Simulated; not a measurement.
# Starting-point dependence of the GW gap of Si3N4 (P6_3/m)

One-shot GW is not self-consistent; how far does the start matter for Si3N4 (P6_3/m)?

Calculated with an electronic-structure code; G0W0 on several functionals, plane waves, PAW.

**1. Set-up**

It takes space group P6_3/m (No. 176, hexagonal). Conventional cell: a = 7.604 Å, b = 7.604 Å, c = 2.906 Å, α = 90.00°, β = 90.00°, γ = 120.00°. Nearest to Si lie 4 N at 1.73 to 1.74 Å. Nearest to N lie 3 Si at 1.74 Å. Nearest to N lie 3 Si at 1.73 Å. Farther neighbours and most contacts between anions are not listed.

As a file:

```xyz
14
Lattice="7.6044 0.0000 0.0000 -3.8022 6.5856 0.0000 0.0000 0.0000 2.9063" Properties=species:S:1:pos:R:3 pbc="T T T"
Si    5.1801    1.1496    0.7266
Si    1.5945    5.0609    2.1797
Si    4.0188    3.9113    0.7266
Si   -1.3779    5.4360    2.1797
Si    2.2077    1.5247    0.7266
Si   -0.2166    2.6743    2.1797
N    -1.0237    2.1748    0.7266
N     5.2091    0.2009    2.1797
N     2.4306    4.6116    0.7266
N     4.8259    4.4108    2.1797
N    -1.4069    6.3847    0.7266
N     1.3716    1.9740    2.1797
N     3.8022    2.1952    0.7266
N     0.0000    4.3904    2.1797
```

The cell and positions come from the Crystallography Open Database and are kept as given unless a step says otherwise.

**2. G0W0 on LDA**

Now the one-shot GW correction: screening in the RPA, then the self-energy of the levels asked for. This step takes PAW set soft_1 files.

This step: G0W0 on LDA, plane waves, PAW; PAW set soft_1.

Input file input.yaml:

```yaml
crystal:
  lattice:
    - [7.6044, 0.0, 0.0]
    - [-3.8022, 6.5856035805, 0.0]
    - [0.0, 0.0, 2.9063]
  atoms:
    - { symbol: Si, position: [0.768477, 0.174557, 0.25] }
    - { symbol: Si, position: [0.59392, 0.768477, 0.75] }
    - { symbol: Si, position: [0.825443, 0.59392, 0.25] }
    - { symbol: Si, position: [0.231523, 0.825443, 0.75] }
    - { symbol: Si, position: [0.40608, 0.231523, 0.25] }
    - { symbol: Si, position: [0.174557, 0.40608, 0.75] }
    - { symbol: "N", position: [0.0305, 0.33024, 0.25] }
    - { symbol: "N", position: [0.70026, 0.0305, 0.75] }
    - { symbol: "N", position: [0.66976, 0.70026, 0.25] }
    - { symbol: "N", position: [0.9695, 0.66976, 0.75] }
    - { symbol: "N", position: [0.29974, 0.9695, 0.25] }
    - { symbol: "N", position: [0.33024, 0.29974, 0.75] }
    - { symbol: "N", position: [0.6666666667, 0.3333333333, 0.25] }
    - { symbol: "N", position: [0.3333333333, 0.6666666667, 0.75] }
kpoints:
  mp_grid: { grid: [3, 3, 4] }
hamiltonian:
  xc: lda
  pseudopotentials: { kind: paw, paw: { folder: soft_1 }, xc_functional: pbe }
scf:
  occupations: { method: fixed }
gw:
  n_empty_bands: 330
  ecut_chi: 100
  qp_bands: [v4, c4]
  qp_kpoints: band_edges
  screening: { model: contour_deformation }
```

The run is started by

```sh
> dft run input.yaml --threads 3 --pin off --max-ram 92160MiB --backend cuda --events-out ev --progress --plain --runs-dir out --devices 1 --max-vram 13GiB
```

Numbers of over 12 decimals in the logs are rounded to 6 here.

Output:

```text
GPUs: using 1 of 1 available (devices: 1).
Engine: dft, x86_64-unknown-linux-gnu
Pseudopotentials: kind: paw
Pseudopotential: Si, paw, valence charge 4, recommended cutoff 420 eV (normal), soft_1/Si.paw
Pseudopotential: N, paw, valence charge 5, recommended cutoff 420 eV (normal), soft_1/N.paw
Functional definition: SPW92
  exchange = slater_x
  correlation = pw_c
device memory: the entry about to start is reckoned to put 2.4 GiB on a device that reports 16.7 GiB free (of which the cap on the GPU budget leaves the run 13.0 GiB)
GPU FFT provider: cuFFT
GPU libraries: cuBLAS 13.8.2, cuFFT 12.4.0, cuSOLVER 12.3.4
Crystal: 14 atoms, lattice volume = 145.546 Å³
Basis set: ecut = 420 eV, 2823 PW (Γ)
Bands: 46, of which v1, the nominal top of the filled ones, is band 32 counted from 1 (31 counted from 0)
Symmetry: 12 space group operations
Space group: P63/m (ITA 176), of the structure as read, at distance tolerance 5.3e-5 Å
k-points: 9 of 36
Non-local potential: Si, projectors of the file, l = 0: 2, l = 1: 2, l = 2: 1
Non-local potential: N, projectors of the file, l = 0: 2, l = 1: 2, l = 2: 1
PAW form: soft (Blöchl's): semilocal exchange-correlation on the pseudo side does not see the compensation charge
PAW frozen core: Si, regenerated for the run's functional, and the local potential with it (the file was generated under x = pbe(κ = 0.804, μ = 0.219515), c = pbe(β = 0.066725))
PAW frozen core: N, regenerated for the run's functional, and the local potential with it (the file was generated under x = pbe(κ = 0.804, μ = 0.219515), c = pbe(β = 0.066725))
PAW one-centre angular grid: Si, 110 points (default); XC on 64 Gauss nodes
PAW one-centre angular grid: N, 110 points (default); XC on 64 Gauss nodes
Initial density: superposition of atomic densities (chi_scale 0.1, normalization cell, long waves kept (reshape's long-wave potential 0.02 eV rms))
Initial wavefunctions: pseudopotential atomic-orbital guess
GPU buffer pool allocated for 58320 grid points (all kernels)
GPU transforms: local potential and band sums: pruned to the plane-wave sphere, on 54×54×20
Functional: x = slater, c = lda
SCF iter   1: F=—  HF=-6672.184962 eV  |F-HF|=—  |Δ(HF+E_count)|=         —  Δρ=1.53e-1  dr2=3.52e1  ethr=3.10e-3  ⟨swp⟩=5.0  Hψ=1636  notcnv=0  defer=99
preconditioner: auto → Resta (q_TF=auto, 2.379 Å⁻¹)  ε∞=3.5  [insulator: Δε(μ)=6.123 eV  Ē_g=15.451 eV  n_scr=32 (ndim 8)  ℏωp=24.6 eV  f_vac=0.009  ε∞_Penn≈3.5]
SCF iter   2: F=—  HF=-6661.237277 eV  |F-HF|=—  |Δ(HF+E_count)|=    1.09e1  Δρ=4.85e-2  dr2=1.91e0  ethr=3.10e-3  ⟨swp⟩=3.7  Hψ=1106  notcnv=0  defer=95
SCF iter   3: F=—  HF=-6660.772481 eV  |F-HF|=—  |Δ(HF+E_count)|=   4.65e-1  Δρ=2.38e-2  dr2=4.68e-1  ethr=2.98e-3  ⟨swp⟩=1.0  Hψ=444  notcnv=0  defer=83
SCF iter   4: F=—  HF=-6660.645549 eV  |F-HF|=—  |Δ(HF+E_count)|=   1.27e-1  Δρ=1.94e-3  dr2=5.88e-3  ethr=7.31e-4  ⟨swp⟩=3.0  Hψ=633  notcnv=0  defer=104
SCF iter   5: F=—  HF=-6660.646473 eV  |F-HF|=—  |Δ(HF+E_count)|=   9.24e-4  Δρ=1.34e-3  dr2=2.61e-3  ethr=9.19e-6  ⟨swp⟩=2.3  Hψ=649  notcnv=0  defer=106
SCF iter   6: F=—  HF=-6660.645971 eV  |F-HF|=—  |Δ(HF+E_count)|=   5.02e-4  Δρ=3.03e-4  dr2=1.31e-4  ethr=4.08e-6  ⟨swp⟩=2.0  Hψ=619  notcnv=0  defer=104
SCF iter   7: F=—  HF=-6660.645977 eV  |F-HF|=—  |Δ(HF+E_count)|=   5.86e-6  Δρ=6.42e-5  dr2=1.06e-5  ethr=2.05e-7  ⟨swp⟩=2.0  Hψ=584  notcnv=0  defer=96
SCF iter   8: F=—  HF=-6660.645983 eV  |F-HF|=—  |Δ(HF+E_count)|=   6.51e-6  Δρ=1.12e-5  dr2=2.44e-7  ethr=1.65e-8  ⟨swp⟩=2.3  Hψ=567  notcnv=0  defer=82
SCF iter   9: F=-6660.645983 eV  HF=-6660.645983 eV  |F-HF|=2.00e-11  |Δ(HF+E_count)|=   1.21e-7  Δρ=1.34e-6  dr2=3.14e-9  ethr=1.56e-10  ⟨swp⟩=15.1  Hψ=2154  notcnv=0
SCF 1 converged in 9 iterations: F = -6660.645983 eV  dr2 = 3.14e-9
  greatest PAW one-centre occupation: 0.786 electrons in one spin orbital (limit 2), on the N atom at site 13 (counted from 0), in its partial waves of l = 0
device memory: the entry about to start is reckoned to put 3.0 GiB on a device that reports 14.9 GiB free (of which the cap on the GPU budget leaves the run 13.0 GiB)
NSCF: frozen V_eff on 9 k-points
the band table was solved once the SCF had ended and its energy, with any forces and stress, was formed, with the checks that follow a solve (1760 applications of the Hamiltonian). They found nothing against the state; the energy, forces and stress were not computed again (output.eigenvalues in the input reference)
device memory: the entry about to start is reckoned to put 4.5 GiB on a device that reports 14.5 GiB free (of which the cap on the GPU budget leaves the run 13.0 GiB)
NSCF: frozen V_eff on 9 k-points
G₀W₀ screening: q 1/9
[... further progress lines ...]
device memory: the entry about to start is reckoned to put 0.6 GiB on a device that reports 18.3 GiB free (of which the cap on the GPU budget leaves the run 13.0 GiB)
NSCF: frozen V_eff on 1 k-points
device memory: the entry about to start is reckoned to put 0.6 GiB on a device that reports 18.2 GiB free (of which the cap on the GPU budget leaves the run 13.0 GiB)
NSCF: frozen V_eff on 1 k-points
SCF converged after 9 iterations
Free energy (F): -6660.645983 eV
Harris-Foulkes:  -6660.645983 eV  (|F-HF|=2.00e-11)
Internal energy: -6660.645983 eV  (E = F + TS)
E sigma→0 (E₀):  -6660.645983 eV
Fermi energy:    7.946227 eV
--- Per-component energies (eV) ---
  E_band       = 47.759018
  E_kinetic    = 1330.593014
  E_local      = -2036.731242  (includes V_loc(G=0)·N_el)
  E_nonlocal   = 422.631324
  E_hartree    = 712.039272
  E_xc         = -819.082815
  E_vxc        = -904.542720  (∫ρ·V_xc dr)
  E_paw        = -3866.296640  (= ΣΔE_a)
  E_vpaw       = -188.276540  (= ΣTr[D̂ρ^β])
  E_aug_tail   = 0.007133  (compensation charges beyond the density's cutoff)
  E_ewald      = -2404.952369
  E_core_change = 1.146337  (= ΣΔE_core)
  E_smearing   = -0.000000  (= −TS)
  E_closure    = -0.000000  (closes the sum)
  Σ components = -6660.645983   (vs F -6660.645983, Δ=0.00e0)
--- Band table (eV; the first three rows and the last of 9) ---
  k-point 0: bands = [... 28 lower, 6.7074, 7.5491, 7.6204, 7.8203, 12.1670, 12.6144, 12.7718, 12.7718, ... 10 higher]
  k-point 1: bands = [... 28 lower, 6.4082, 6.6703, 6.6703, 7.9462, 13.5526, 13.5526, 14.3076, 14.5812, ... 10 higher]
  k-point 2: bands = [... 28 lower, 6.3660, 6.3660, 6.6418, 6.6418, 12.5630, 12.5630, 12.5630, 12.5630, ... 10 higher]
  k-point 8: bands = [... 28 lower, 6.5859, 6.5859, 6.8854, 6.8854, 12.8934, 12.8934, 13.6698, 13.6698, ... 10 higher]
--- G₀W₀: contour deformation, 6 samples at zero and on the imaginary axis and 1 off it, 36 q-points, 330 empty bands' worth ---
  eigenvalues of the whole cell's RPA ε∞ on this k-mesh (on a slab, of 1 + 4πα/V) = 4.1200, 4.1200, 4.4074; static W/v taken at q = 0 is 0.232917
  bands read: the sum over 362 bands ends inside a degenerate multiplet in 1 slot, whose members it reads at an even weight; the widest, k=7: bands 362 to 363 (counted from 1) at 1/2 each
  gw.qp_kpoints: band_edges: 8 of 9 stored k-points solved, in 1 pass; an edge of the gap read off the rows below is read off those points alone
    valence top: of the k-points left out ik 7 came nearest to being solved in a further pass, in band 32 (counted from 1, as in the quasiparticle table): it holds the edge there only if its correction is more favourable than any solved in that band by at least 0.799 eV; those differ by 0.175 eV
    conduction bottom: of the k-points left out ik 7 came nearest to being solved in a further pass, in band 33 (counted from 1, as in the quasiparticle table): it holds the edge there only if its correction is more favourable than any solved in that band by at least 0.838 eV; those differ by 0.153 eV
    ik  band        ε_KS         Σx   Σc(E_QP)       V_xc       Z   E_QP_lin       E_QP  E_QP is
     0    29      6.7074   -21.5003     3.3209   -17.5730  0.7936     6.0979     6.1009  root
     0    30      7.5491   -21.5734     3.4328   -17.5564  0.7897     6.9621     6.9649  root
     0    31      7.6204   -21.6959     3.3036   -17.8339  0.7906     7.0595     7.0620  root
     0    32      7.8203   -21.8229     3.4336   -17.8356  0.7903     7.2641     7.2666  root
     0    33     12.1670    -7.2054    -4.5053   -12.9420  0.8321    13.4089    13.3983  root
     0    34     12.6144    -7.8296    -4.1000   -12.9065  0.8319    13.5975    13.5911  root
     0    35     12.7718    -8.2044    -4.5220   -14.0185  0.8249    14.0761    14.0639  root
     0    36     12.7718    -8.2044    -4.5220   -14.0185  0.8249    14.0761    14.0639  root
     1    29      6.4082   -21.1371     3.4839   -16.9736  0.7884     5.7243     5.7286  root
     1    30      6.6703   -21.4318     3.3826   -17.4198  0.7916     6.0375     6.0408  root
     1    31      6.6703   -21.4318     3.3826   -17.4198  0.7916     6.0375     6.0408  root
     1    32      7.9462   -21.8110     3.2870   -18.0058  0.7922     7.4259     7.4280  root
     1    33     13.5526    -7.6544    -4.6147   -13.5245  0.8244    14.8201    14.8081  root
     1    34     13.5526    -7.6544    -4.6147   -13.5245  0.8244    14.8201    14.8081  root
     1    35     14.3076    -5.6429    -4.0940   -10.6635  0.8354    15.2407    15.2342  root
     1    36     14.5812    -8.0167    -4.6848   -14.0797  0.8161    15.9759    15.9594  root
     2    29      6.3660   -20.9128     3.5068   -16.6953  0.7867     5.6505     5.6553  root
     2    30      6.3660   -20.9128     3.5068   -16.6953  0.7867     5.6505     5.6553  root
     2    31      6.6418   -20.6623     3.3867   -16.5820  0.7898     5.9438     5.9482  root
     2    32      6.6418   -20.6623     3.3867   -16.5820  0.7898     5.9438     5.9482  root
     2    33     12.5630    -7.2314    -4.3372   -12.6981  0.8319    13.7011    13.6926  root
     2    34     12.5630    -7.2314    -4.3372   -12.6981  0.8319    13.7011    13.6926  root
     2    35     12.5630    -7.2314    -4.3372   -12.6981  0.8319    13.7011    13.6926  root
     2    36     12.5630    -7.2314    -4.3372   -12.6981  0.8319    13.7011    13.6926  root
[...]
8    29      6.5859   -21.0758     3.4360   -16.9632  0.7898     5.9053     5.9093  root
     8    30      6.5859   -21.0758     3.4360   -16.9632  0.7898     5.9053     5.9093  root
     8    31      6.8854   -21.1304     3.3944   -17.0858  0.7895     6.2316     6.2353  root
     8    32      6.8854   -21.1304     3.3944   -17.0858  0.7895     6.2316     6.2353  root
     8    33     12.8934    -7.9648    -4.4739   -13.6672  0.8270    14.1327    14.1220  root
     8    34     12.8934    -7.9648    -4.4739   -13.6672  0.8270    14.1327    14.1220  root
     8    35     13.6698    -6.8645    -4.4411   -12.4636  0.8290    14.8377    14.8278  root
     8    36     13.6698    -6.8645    -4.4411   -12.4636  0.8290    14.8377    14.8278  root
```

The job ended after 30 s (1 × NVIDIA H100 80GB HBM3 (shared by 6 runs) with 3 threads of AMD EPYC 7R13 (Zen 3), shared host; peak memory 1.4 GiB; 45 s of CPU time).

Numbers from this step:

| Property | Result |
| --- | --- |
| bands summed | 362 |
| RPA ε∞ on this mesh (eigenvalues) | 4.120, 4.120, 4.407 |
| plane waves in the screening matrix | 341 |
| q-points in the mesh | 36 |
| G0W0 gap on the mesh | 5.970 eV |
| k of the valence top | 0, 0, 0.25 |
| k of the conduction bottom | 0, 0, 0 |
| starting gap on the mesh | 4.221 eV |
| Z at the valence top | 0.7922 |
| Z at the conduction bottom | 0.8321 |
| least direct G0W0 gap on the computed points | 6.132 eV |

The gap on the mesh goes from 4.22 eV to 5.97 eV, a correction of +1.75 eV. Between the two edge states, bare exchange in place of the xc potential would open the gap by 9.54 eV, and correlation takes back 7.79 eV.

**3. G0W0 on PBEsol**

One-shot GW remembers its start. Another functional's orbitals and levels show by how much.

This step: G0W0 on PBEsol, plane waves, PAW; PAW set soft_1.

input.yaml, as its differences from that of step 2:

```diff
@@ -23,3 +23,3 @@
 hamiltonian:
-  xc: lda
+  xc: pbesol
   pseudopotentials: { kind: paw, paw: { folder: soft_1 }, xc_functional: pbe }
```

Output:

```text
GPUs: using 1 of 1 available (devices: 1).
[...]
GPU FFT provider: cuFFT
GPU libraries: cuBLAS 13.8.2, cuFFT 12.4.0, cuSOLVER 12.3.4
Crystal: 14 atoms, lattice volume = 145.546 Å³
Basis set: ecut = 420 eV, 2823 PW (Γ)
Bands: 46, of which v1, the nominal top of the filled ones, is band 32 counted from 1 (31 counted from 0)
Symmetry: 12 space group operations
[...]
k-points: 9 of 36
[...]
GPU buffer pool allocated for 58320 grid points (all kernels)
[...]
SCF iter   1: F=—  HF=-6784.513092 eV  |F-HF|=—  |Δ(HF+E_count)|=         —  Δρ=1.49e-1  dr2=3.38e1  ethr=3.10e-3  ⟨swp⟩=5.0  Hψ=1635  notcnv=0  defer=101
[...]
SCF iter   9: F=-6773.756794 eV  HF=-6773.756794 eV  |F-HF|=1.93e-8  |Δ(HF+E_count)|=   1.90e-6  Δρ=2.73e-6  dr2=1.13e-8  ethr=1.56e-10  ⟨swp⟩=16.0  Hψ=2430  notcnv=0
SCF 1 converged in 9 iterations: F = -6773.756794 eV  dr2 = 1.13e-8
[...]
NSCF: frozen V_eff on 9 k-points
[...]
G₀W₀ screening: q 1/9
[... further progress lines ...]
[...]
SCF converged after 9 iterations
Free energy (F): -6773.756794 eV
[...]
Internal energy: -6773.756794 eV  (E = F + TS)
E sigma→0 (E₀):  -6773.756794 eV
Fermi energy:    8.135424 eV
[...]
--- Band table (eV; the first three rows and the last of 9) ---
  k-point 0: bands = [... 28 lower, 6.9027, 7.7401, 7.8037, 8.0105, 12.3938, 12.8274, 12.9893, 12.9893, ... 10 higher]
  k-point 1: bands = [... 28 lower, 6.6008, 6.8636, 6.8636, 8.1354, 13.7717, 13.7717, 14.6201, 14.8167, ... 10 higher]
  k-point 2: bands = [... 28 lower, 6.5518, 6.5518, 6.8336, 6.8336, 12.7766, 12.7766, 12.7766, 12.7766, ... 10 higher]
  k-point 8: bands = [... 28 lower, 6.7792, 6.7792, 7.0721, 7.0721, 13.1079, 13.1079, 13.9010, 13.9010, ... 10 higher]
[...]
0    29      6.9027   -21.4822     3.3572   -17.3445  0.7946     6.1172     6.1222  root
     0    30      7.7401   -21.5531     3.4713   -17.3300  0.7904     6.9836     6.9884  root
     0    31      7.8037   -21.6709     3.3405   -17.6064  0.7916     7.0755     7.0797  root
     0    32      8.0105   -21.7994     3.4712   -17.6061  0.7911     7.2842     7.2885  root
     0    33     12.3938    -7.1664    -4.4552   -12.6696  0.8328    13.4493    13.4418  root
     0    34     12.8274    -8.2923    -4.0979   -13.2401  0.8306    13.6820    13.6772  root
     0    35     12.9893    -8.1652    -4.4676   -13.7477  0.8257    14.1130    14.1042  root
     0    36     12.9893    -8.1652    -4.4676   -13.7477  0.8257    14.1130    14.1042  root
[...]
8    33     13.1079    -7.9351    -4.4249   -13.4163  0.8277    14.1720    14.1642  root
     8    34     13.1079    -7.9351    -4.4249   -13.4163  0.8277    14.1720    14.1642  root
     8    35     13.9010    -6.8886    -4.4023   -12.2700  0.8293    14.8870    14.8801  root
     8    36     13.9010    -6.8886    -4.4023   -12.2700  0.8293    14.8870    14.8801  root
```

Run time: 15 s. Hardware: 1 × NVIDIA H100 80GB HBM3 (shared by 6 runs) with 3 threads; peak memory 1.4 GiB; 21 s of CPU time.

Numbers from this step:

- bands summed: 362
- RPA ε∞ on this mesh (eigenvalues): 4.111, 4.111, 4.402
- plane waves in the screening matrix: 341
- q-points in the mesh: 36
- G0W0 gap on the mesh: 5.995 eV
- k of the valence top: 0, 0, 0.25
- k of the conduction bottom: 0, 0, 0
- starting gap on the mesh: 4.258 eV
- Z at the valence top: 0.7931
- Z at the conduction bottom: 0.8328
- least direct G0W0 gap on the computed points: 6.153 eV

Against the run with 3×3×4 mesh, 330 empty bands, screening to 100 eV, PAW set soft_1 files on LDA, the gap moves by +0.02 eV, while the start moved by +0.04 eV.

**4. G0W0 on PBE**

This step: G0W0 on PBE, plane waves, PAW; PAW set soft_1.

input.yaml, as its differences from that of step 3:

```diff
@@ -23,4 +23,4 @@
 hamiltonian:
-  xc: pbesol
-  pseudopotentials: { kind: paw, paw: { folder: soft_1 }, xc_functional: pbe }
+  xc: pbe
+  pseudopotentials: { kind: paw, paw: { folder: soft_1 } }
 scf:
```

Output:

```text
GPUs: using 1 of 1 available (devices: 1).
[...]
GPU FFT provider: cuFFT
GPU libraries: cuBLAS 13.8.2, cuFFT 12.4.0, cuSOLVER 12.3.4
Crystal: 14 atoms, lattice volume = 145.546 Å³
Basis set: ecut = 420 eV, 2823 PW (Γ)
Bands: 46, of which v1, the nominal top of the filled ones, is band 32 counted from 1 (31 counted from 0)
Symmetry: 12 space group operations
[...]
k-points: 9 of 36
[...]
0    36     13.1921    -8.1400    -4.4319   -13.5837  0.8272    14.2111    14.2039  root
[...]
8    33     13.3302    -7.9342    -4.3906   -13.2611  0.8291    14.2725    14.2666  root
     8    34     13.3302    -7.9342    -4.3906   -13.2611  0.8291    14.2725    14.2666  root
     8    35     14.1461    -6.9042    -4.3728   -12.1180  0.8305    14.9920    14.9870  root
     8    36     14.1461    -6.9042    -4.3728   -12.1180  0.8305    14.9920    14.9870  root
[key lines of the parts left out:]
SCF converged after 9 iterations
Free energy (F): -6901.721101 eV
Fermi energy:    8.226900 eV
```

The job ended after 17 s (1 × NVIDIA H100 80GB HBM3 (shared by 6 runs) with 3 threads; peak memory 1.3 GiB; 23 s of CPU time).

Numbers from this step:

```
bands summed                                 : 362
RPA ε∞ on this mesh (eigenvalues)            : 4.022, 4.022, 4.299
plane waves in the screening matrix          : 341
G0W0 gap on the mesh                         : 5.982 eV
k of the valence top                         : 0, 0, 0.25
k of the conduction bottom                   : 0, 0, 0
starting gap on the mesh                     : 4.394 eV
least direct G0W0 gap on the computed points : 6.147 eV
```

Against the run with 3×3×4 mesh, 330 empty bands, screening to 100 eV, PAW set soft_1 files on PBEsol, the gap moves by −0.013 eV, while the start moved by +0.14 eV.

(Continued in part 2 of 2.)

[Paths, hosts, dates, memory and timing lines, banners, echoed tables and standing remarks are left out of the program output.]

[Logs are printed without paths, hosts, clocks, repeated set-up lines and the standing remarks that a program may print on its own settings, such as how far it seeks lower states.]

[Runs of the session that timed out or met a known fault of the program may be left out.]

[Cells called generated may have been cut or substituted from an entry of the Crystallography Open Database or the Materials Project.]

[Hosts, paths, dates, database ids (printed as entryN), source tags and the programs' standing remarks are cut or masked in the printed files.]
